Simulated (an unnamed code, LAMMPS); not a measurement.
# Glassy 72SiO2-16K2O-12SrO (mol %) (92 atoms): cost and accuracy of settings, part 2 of 3

One fixed geometry of glassy 72SiO2-16K2O-12SrO (mol %) (92 atoms) is solved on a ladder of settings. A setting counts as converged where the r.m.s. difference of forces stays under 1 % of the r.m.s. force.

unnamed code; Kohn-Sham DFT, PBE, PAW (set soft_2), plane waves.

The cell: 23 Si, 10 K, 4 Sr and 55 O. The quench rate of 50 K/ps is orders of magnitude faster than experiment. The starting topology of bonds comes from the classical model. The Brillouin zone is sampled at Γ only, in a cell whose shortest periodic width is 11 Å.

So far. Step 7 (Functional r2SCAN (500 eV)): Forces differ from the reference by 154 meV/Å r.m.s., 17 % of their size; the pressure by -3.7 GPa and the gap by +0.48 eV. Step 8 (Cutoff 500 eV): Forces differ from the reference by 0.41 meV/Å r.m.s., 0.045 % of their size, well within a tolerance of 1 %; the energy by -3.3 meV/atom.

### Step 9. Charge -1 (smearing 0.025 eV, spin polarised)

One electron is added with the atoms held, which probes the frontier levels; spin is allowed. Besides, the occupations change to fermi-dirac smearing of 0.025 eV.

Input file input.yaml:

```yaml
crystal:
  lattice:
    - [11.35349, 0.0, 0.0]
    - [0.0, 11.35349, 0.0]
    - [0.0, 0.0, 11.35349]
  atoms:
    [... the 92 atom lines of step 3 ...]
total_charge: -1
kpoints:
  mp_grid: { grid: [1, 1, 1] }
hamiltonian:
  xc: pbe
scf:
  occupations: { method: fermi_dirac, width: 0.025 }
output:
  forces: true
  stress: true
  populations: true
  dos:
    method: { smearing: { sigma: 0.08 } }
    de: 0.1
    projected: { site_lists: { K: [K], O: [O], Si: [Si], Sr: [Sr] } }
  eigenvalues: true
  write_density: true
  write_potential: true
  volumetric_format: npy
magnetization:
  spin_polarized: true
```

Run with:

```
> dft run input.yaml --threads 4 --pin off --max-ram 8192MiB --backend cpu --events-out ev --progress --plain --runs-dir out
```

Wall time 65 s (4 threads of Arm Neoverse V1, shared host); peak memory 3 GiB.

The program notes that spin was on with no starting moments and the stability of the SCF solution was not settled.

Keys that differ from the reference: magnetization.spin_polarized = true, scf.occupations.method = "fermi_dirac", scf.occupations.width = 0.025 and total_charge = -1.

Forces differ from the reference by 115 meV/Å r.m.s., 13 % of their size. The charged cell sits on a uniform background, and 2 levels, counted over both spins, are partly filled, with a moment of 0.94 μB; smearing, self-interaction or a start without moments can each leave the charge so.

The run gave:

* free energy: -75480.7553 eV
* free energy per atom: -820.4430 eV/atom
* SCF cycles: 15
* pressure: 4.679 GPa
* r.m.s. force component: 0.8894 eV/Å
* longest force: 2.966 eV/Å
* Fermi energy: 6.905 eV
* gap (highest filled to lowest empty level): 0.1766 eV
* levels partly filled by over 2 per cent: 2
* total moment: 0.9432 μB
* absolute moment: 0.9626 μB
* spilling of the projection: 0.01232

Length of the force by element and coordination:

```
element  coordination  atoms  mean length of the force (eV/Å)  spread   least   most
      K           all     10                            0.445   0.235  0.0946  0.825
      K             5      3                            0.363   0.107   0.287  0.514
      K             6      6                            0.505   0.278  0.0946  0.825
      K             7      1                            0.327       0   0.327  0.327
      O           all     55                             1.63   0.672   0.518   2.97
      O             2     15                             1.29   0.580   0.518   2.74
      O             3     23                             1.50   0.612   0.712   2.97
      O             4     14                             2.06   0.568    1.03   2.76
      O             5      3                             2.42   0.171    2.30   2.66
     Si           all     23                             1.28   0.464   0.429   2.09
     Sr           all      4                            0.618   0.124   0.450  0.755
     Sr             4      2                            0.633  0.0852   0.548  0.718
     Sr             5      1                            0.755       0   0.755  0.755
     Sr             7      1                            0.450       0   0.450  0.450
```

Löwdin charges by element and coordination (they lack the spilled electrons, 0.074 e an atom on average):

```
element  coordination  atoms  mean charge (e)  spread  least    most
      K           all     10            0.814  0.0477  0.697   0.870
      K             5      3            0.784  0.0619  0.697   0.836
      K             6      6            0.830  0.0341  0.783   0.870
      K             7      1            0.807       0  0.807   0.807
      O           all     55           -0.885  0.0954  -1.06  -0.791
      O             2     15           -0.835   0.062  -1.00  -0.791
      O             3     23           -0.855  0.0715  -1.04    -0.8
      O             4     14           -0.955  0.0958  -1.06  -0.813
      O             5      3            -1.04  0.0133  -1.06   -1.03
     Si           all     23             1.71   0.058   1.56    1.79
     Sr           all      4             1.74  0.0522   1.66    1.79
     Sr             4      2             1.70  0.0448   1.66    1.75
     Sr             5      1             1.78       0   1.78    1.78
     Sr             7      1             1.79       0   1.79    1.79
```

States in the cell by windows of 1 eV, zero at the Fermi level; the larger projections on atomic orbitals stand beside the total:

```
from (eV)  to (eV)  total up  total down   O p  Si p
      -10       -9       9.9         9.9  15.5   3.7
       -9       -8       6.8         6.7  11.0   1.3
       -8       -7      25.0        25.0  42.6   3.6
       -7       -6      30.4        30.4  54.6   2.5
       -6       -5      28.2        28.1  52.3   1.4
       -5       -4      20.9        20.9  39.1   1.0
       -4       -3      13.1        13.2  24.6   0.7
       -3       -2       3.7         3.7   7.1   0.1
       -2       -1       0.0         0.0   0.0   0.0
       -1        0       0.9         0.0   0.0   0.0
        0        1       0.8         1.0   0.1   0.0
        1        2       4.6         5.1   0.6   0.5
        2        3      13.4        13.2   1.2   3.2
        3        4      21.5        21.4   2.2   8.2
        4        5      25.8        26.0   2.8  12.6
```

The curve was stored every 0.100 eV, coarse against its broadening of 0.08 eV, so these counts are rough.

Between -26 and -10 eV lie 248 more states.

The stored curve holds about 525 of the 553 electrons; the rest, give or take the few that broadening carries across the Fermi level, lie in deeper levels below its range.

The levels nearest the highest filled one (over half full), pooled over k-points and spins:

```
level less the highest filled one (eV)  occupation
                                 -2.54           1
                                 -2.48           1
                                 -2.47           1
                                 -2.18           1
                                 -2.18           1
                                     0       0.972
                                 0.177       0.028
                                  1.06           0
                                  1.16           0
                                  1.32           0
                                  1.33           0
                                  1.55           0
```

Spin density in the ac plane at fractional y = 0.053, with atoms of Si and K and Sr and O within 0.2 Å of it.

Ten even steps from '_' (-1.70 × 1e-3 e/Å³) to '@' (7.43 × 1e-3 e/Å³), each cell a mean:
```
::::......::............::::::::........::::::::::::::::::::::::
::::::::........::::::..::::::::::::......::::::::::::::::::::::
::::::::::....::::--::::::::::::::........::::::::::::::::::::::
--::::::::::::....::::::::::::::::........::::::....::::::------
----::::::::::::::::::::------::::......::::::::..::--::::------
------::::::::::::::::----------::::::::::::::::..::==::::--====
----::::..______..::::------------::::::::::::::..::::::::------
----::::..__==--....::--------------::::::::::::....::::::------
----::::..--**==....::::----------::::::........::::::::::------
------::::..........::::::::::::::::::::........::::::::--------
--------::::::..........::::::....::::::::....::::::------------
======----::::::................::::--::::::::::::--------------
========--::::..........::::::::::------::::::..::::::--------==
========--::......::::::::::::::::------::::..--++--::::------==
========--::::::::::::::::::::::::::::::::::::++@@++::::::------
------------::::::::::::::::::::::..::::::::..::--::..::::------
----------::::::::........::::..::----::::::::..::::::::::::::::
::::::::::::::::..::::::....::..::==**::..::::::::::::::::::::::
::::::::::::::....::::::....::............::::......::::::::::::
::..::::::::::................::::::..::::::::..::::........::::
::....::::::::::....::::::::::::::::::::::::................::--
......::::::::::::::::::::::....::::::::::::........::::::....::
....::::::::::::::::::::::............::::::::::::::::::::::::..
::::::::::::::::::::::::::............::::::::::::::::::::::::::
```
Columns run along a (11.4 Å), rows up along c (11.4 Å). Atoms in or near the plane, at fractional coordinates: Si at (0.43, 0.18), K at (0.27, 0.91), Sr at (0.81, 0.77), O at (0.56, 0.26), O at (0.19, 0.69), O at (0.75, 0.39).

Electrostatic potential energy in the ac plane at fractional y = 0.053, with atoms of Si and K and Sr and O within 0.2 Å of it. With pseudopotentials it is smooth inside the atoms' cores, unlike the true potential.

Ten even steps from '0' (-43 eV) to '9' (10 eV), each cell a mean:
```
99999986335899999999999999999999
99999973002689999999999999999999
99999973003689999999999988888999
99999987557889888899999863357899
99999999989999887889998610005789
99999999999999888889998500004789
99998425999999988899998731126889
99997102799999999999999877678899
99999646999999999999999999899999
99999999999999988899999999999999
99999999999999877789999999999999
99999999999999876789999988999999
99999989999999888889999888999999
99999887899999998999998436999999
99998877889999999999995002899999
99999888899999999999876225999999
99999999999999997436621268999999
99999999986787773002300047999999
99999999975541134225520258999999
99999999998720005888876657898877
69999999999741026899999867887622
79999999999886678999999999887633
99999999999999999999999999988888
99999998888999999999999999999999
```
Columns run along a (11.4 Å; values clipped at the 3rd and 97th percentile), rows up along c (11.4 Å). Atoms in or near the plane, at fractional coordinates: Si at (0.43, 0.18), K at (0.27, 0.91), Sr at (0.81, 0.77), O at (0.56, 0.26), O at (0.19, 0.69), O at (0.75, 0.39).

### Step 10. Other settings

This functional strengthens the gradient correction of exchange, which tends to weaken binding against PBE. Changed here: accuracy = "low", basis.precision = "f64", hamiltonian.xc = "revpbe" and scf.eigensolver.kind = "davidson".

This step: Kohn-Sham DFT, revPBE, PAW (set soft_2), plane waves (unnamed code).

input.yaml, the sections that differ from step 9:

```yaml
hamiltonian:
  xc: revpbe
scf:
  occupations: { method: fixed }
  eigensolver: { kind: davidson }
output:
  forces: true
  stress: true
  populations: true
  dos:
    method: { smearing: { sigma: 0.08 } }
    de: 0.1
    projected: { site_lists: { K: [K], O: [O], Si: [Si], Sr: [Sr] } }
  eigenvalues: true
accuracy: low
basis:
  precision: f64
# crystal, kpoints: as in step 9
# total_charge: removed
# magnetization: removed
```

It took 68 s on 4 threads; peak memory 1.9 GiB.

Forces differ from the reference by 51 meV/Å r.m.s., 5.5 % of their size; the pressure by +2.1 GPa and the gap by +0.17 eV. The model changes along with numerical settings, so these numbers mix the two.

### Step 11. Cost against change

Each row is set against the plane-wave reference (Kohn-Sham DFT, PBE, PAW (set soft_2), plane waves; r.m.s. force component 0.916 eV/Å). Energies are set beside the reference only for runs with its functional, potentials and electron count. The program adds a Pulay correction for the finite basis to its stress, so pressure follows the cutoff otherwise than in a code without one. Times are for 4 threads of Arm Neoverse V1, shared host. The reference's time includes Bader charges and grids, which some other runs skip.

```
                                                                                                       run  Δ force, r.m.s. (meV/Å)  share of r.m.s. force (%)  Δ energy (meV/atom)  Δ pressure (GPa)  Δ gap (eV)  cycles     time  host memory (GiB)
                                                                                                 reference                        -                          -                    -                 -           -       9  3.9 min                1.8
                                                                                         functional PBEsol                     59.5                       6.50                    -             -2.39      0.0494      10     26 s                1.8
                                                                                              accuracy low                        0                          0                    0                 0           0       9     26 s                1.8
                                                                                         functional revPBE                     50.5                       5.52                    -              2.14       0.173      10     28 s                1.8
                                                                                functional r2SCAN (500 eV)                      154                       16.8                    -             -3.67       0.479      10     72 s                4.2
                                                                                             cutoff 500 eV                     0.41                     0.0448                -3.26            0.0123      8.0e-4       9     34 s                2.3
                                                             charge -1 (smearing 0.025 eV, spin polarised)                      115                       12.6                    -                 -           -      15     65 s                3.0
accuracy = "low", basis.precision = "f64", hamiltonian.xc = "revpbe" and scf.eigensolver.kind = "davidson"                     50.5                       5.52                    -              2.14       0.173      10     68 s                1.9
```

(Continued in part 3 of 3.)

[Logs are printed without paths, hosts, clocks, repeated set-up lines and the standing remarks that a program may print on its own settings, such as how far it seeks lower states.]

[Hosts, paths, dates, database ids (printed as entryN), source tags and the programs' standing remarks are cut or masked in the printed files.]
